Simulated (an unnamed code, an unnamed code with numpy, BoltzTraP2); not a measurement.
# CdSiN2 (invented, alpha-NaFeO2 type): deformation potentials from strained cells, part 2 of 2

Wanted: volume and shear deformation potentials of CdSiN2 (invented, alpha-NaFeO2 type), with elastic constants from the same runs. The cell was relaxed beforehand at this level; its volume lies 5.2 % over that of the starting entry.

unnamed code; DFT PBE, scalar-relativistic, plane waves, PAW.

So far. Step 5 (Strained cell: uniform, -0.5 %): The pressure is 3.05 GPa.

## (9) Strained cell: along z, -0.5 %

The same strain reversed: the difference of the two runs gives the linear term.

input.yaml reads:

```yaml
crystal:
  lattice:
    - [1.4607639066, 0.8433724347, 5.5137422244]
    - [-1.4607639066, 0.8433724347, 5.5137422244]
    - [0.0, -1.6867448694, 5.5137422244]
  atoms:
    - { symbol: Cd, position: [1.0, 0.0, 0.0] }
    - { symbol: Si, position: [0.5, 0.5, 0.5] }
    - { symbol: "N", position: [0.2255594622, 0.2255594622, 0.2255594622] }
    - { symbol: "N", position: [0.7744405378, 0.7744405378, 0.7744405378] }
kpoints:
  mp_grid: { grid: [9, 9, 9] }
hamiltonian:
  xc: pbe
scf:
  occupations: { method: gaussian, width: 0.01 }
  n_extra_bands: 7
output:
  forces: true
  stress: true
  eigenvalues: true
  eigenstates:
    kpoints:
      - [0.0, 0.0, 0.0]
      - [-0.00011304, -0.199561335, 0.199420199]
      - [-0.00011304, 0.199420199, -0.199561335]
      - [-0.199561335, -0.00011304, 0.199420199]
      - [0.199420199, -0.00011304, -0.199561335]
      - [-0.199561335, 0.199420199, -0.00011304]
      - [0.199420199, -0.199561335, -0.00011304]
  write_potential: true
  volumetric_format: npy
relax:
  adjacent_minimum: "off"
  f_tol: 0.002
  max_steps: 30
```

On the command line:

```bash
dft run input.yaml --threads 2 --pin off --max-ram 5120MiB --backend cpu --events-out ev --progress --plain --runs-dir out
```

Numbers of over 12 decimals in the logs are rounded to 6 here.

Output:

```text
[...]
Crystal: 4 atoms, lattice volume = 40.757 Å³
Basis set: ecut = 420 eV, 793 PW (Γ), FFT grids on a1−a2, a2, −a2+a3, exchange–correlation on 40×80×40 points (8 copies of the dense FFT grid, shifted against one another)
Bands: 24, of which v1, the nominal top of the filled ones, is band 17 counted from 1 (16 counted from 0)
Symmetry: 12 space group operations
[...]
--- Relaxed structure (3 steps of the walk, 3 accepted, 0 SCFs on fresh bases) ---
  F+E_penalty+E_count = -9658.55303077 eV   max|allowed force component| = 5.080e-6 eV/Å
  atoms:
    - { symbol: Cd, position: [1.0, -5.551115123125783e-17, 5.551115123125783e-17] }
    - { symbol: Si, position: [0.5, 0.5, 0.5] }
    - { symbol: N, position: [0.225747, 0.225747, 0.225747] }
    - { symbol: N, position: [0.774253, 0.774253, 0.774253] }
[key lines of the parts left out:]
SCF converged after 6 iterations
Free energy (F): -9658.553031 eV
Fermi energy:    14.949419 eV
P = ⅓ Tr σ = 0.9099 GPa (9.099 kbar)
```

The job ended after 6.8 s (2 threads of Arm Neoverse V2, shared host; peak memory 0.37 GiB; 13 s of CPU time).

From the run's Fermi level; bands 1 to 17 are filled. Levels at the listed points:

```csv
k1,k2,k3,band 15 (eV),band 16 (eV),band 17 (eV),band 18 (eV),band 19 (eV),band 20 (eV)
0,0,0,-1.8,-1.256,-1.256,0.5418,4.888,6.202
-1.00e-4,-0.1996,0.1994,-3.517,-2.83,-0.5034,2.465,6.208,7.591
-1.00e-4,0.1994,-0.1996,-3.517,-2.83,-0.5034,2.465,6.208,7.591
-0.1996,-1.00e-4,0.1994,-3.517,-2.83,-0.5034,2.465,6.208,7.591
0.1994,-1.00e-4,-0.1996,-3.517,-2.83,-0.5034,2.465,6.208,7.591
-0.1996,0.1994,-1.00e-4,-3.517,-2.83,-0.5034,2.465,6.208,7.591
0.1994,-0.1996,-1.00e-4,-3.517,-2.83,-0.5034,2.465,6.208,7.591
```

## (10) Deformation potentials

Levels of different cells share no zero. Differences between bands need none; single edges are taken against a deep semicore band.

This step: DFT PBE, scalar-relativistic, plane waves, PAW (unnamed code with numpy post-processing).

This step gave:

```yaml
modulus_for_uniform_scaling_voigt: 196.6 GPa
conduction_volume_potential: -8.487 eV, from the deepest semicore band
valence_volume_potential: -0.464 eV, from the deepest semicore band
longitudinal_constants: 410.6, 410.6, 372.6 GPa, along x, y and z of the run's Cartesian frame, ions relaxed
effective_acoustic_potentials: 9.65, 2.44 eV, electrons and holes, as the scattering model takes them: the volume part, with a shear part where a uniaxial potential or b and d were obtained; below cubic symmetry the r.m.s. over the strain directions that were run, each counted once
bulk_modulus: 195.2 GPa
volume_deformation_potential_of_the_gap: -8.023 eV, dE_gap/dlnV
pressure_coefficient_of_the_gap: 43.6 meV/GPa
```

Central differences at +-0.005; hydro per unit volume strain; mean over a degenerate set; potential at the nuclei: smooth potential under a Gaussian of 0.2 Å, mean over atoms; neither reference gives absolute potentials. Deformation, by row:

```csv
strain,band,point,kx (Å⁻¹),ky (Å⁻¹),kz (Å⁻¹),"dE/d(strain), from the electrostatic potential at the nuclei (eV)",the same from the deepest semicore band (eV),lowest branch less the mean (eV),highest branch less the mean (eV)
hydro,conduction,Γ,0,0,0,-,-8.487,-,-
hydro,valence,Γ-S_0 0.58,0.429,-0.743,0,-,-0.464,-,-
xx,conduction,Γ,0,0,0,-,-6.819,-,-
xx,valence,Γ-S_0 0.58,0.429,-0.743,0,-,-3.058,-,-
xx,valence,Γ-S_0 0.58,-0.429,0.743,0,-,-3.056,-,-
xx,valence,Γ-S_0 0.58,-0.858,0,0,-,0.498,-,-
zz,conduction,Γ,0,0,0,-,-11.82,-,-
zz,valence,Γ-S_0 0.58,0.429,-0.743,0,-,2.368,-,-
```

One per cent more volume, by uniform scaling, moves the gap of 0.98 eV by -80 meV.

## (11) Results

```json
{
 "modulus for uniform scaling (Voigt)": "196.6 GPa",
 "conduction volume potential": "-8.487 eV, from the deepest semicore band",
 "valence volume potential": "-0.464 eV, from the deepest semicore band",
 "longitudinal constants": "410.6, 410.6, 372.6 GPa, along x, y and z of the run's Cartesian frame, ions relaxed",
 "effective acoustic potentials": "9.65, 2.44 eV, electrons and holes, as the scattering model takes them: the volume part, with a shear part where a uniaxial potential or b and d were obtained; below cubic symmetry the r.m.s. over the strain directions that were run, each counted once",
 "bulk modulus": "195.2 GPa",
 "volume deformation potential of the gap": "-8.023 eV, dE_gap/dlnV",
 "pressure coefficient of the gap": "43.6 meV/GPa"
}
```

In words: The gap changes by -8.02 eV per unit of uniform volume strain, and by 44 meV per GPa of hydrostatic pressure. Uniform shrinking of the cell opens the gap. Differences between bands need no reference. Shifts of a single edge depend on the reference, and the one used here is not absolute. Spin–orbit coupling is left out, which can shift and split bands of the heavier elements. The structure was built on a prototype and is not known to exist; its stability against other structures was not tested. Heavy hole masses rest on level differences of a few meV, which the changing plane-wave count disturbs at this cutoff; they can be off by a quarter. Below cubic symmetry pressure strains the axes unequally, so the pressure coefficient is built from the potentials along the axes and differs from −a/B.

[Launcher and loader lines and one remark on files are left out of these logs.]

[Logs are printed without paths, hosts, clocks, repeated set-up lines and the standing remarks that a program may print on its own settings, such as how far it seeks lower states.]

[Hosts, paths, dates, database ids (printed as entryN), source tags and the programs' standing remarks are cut or masked in the printed files.]
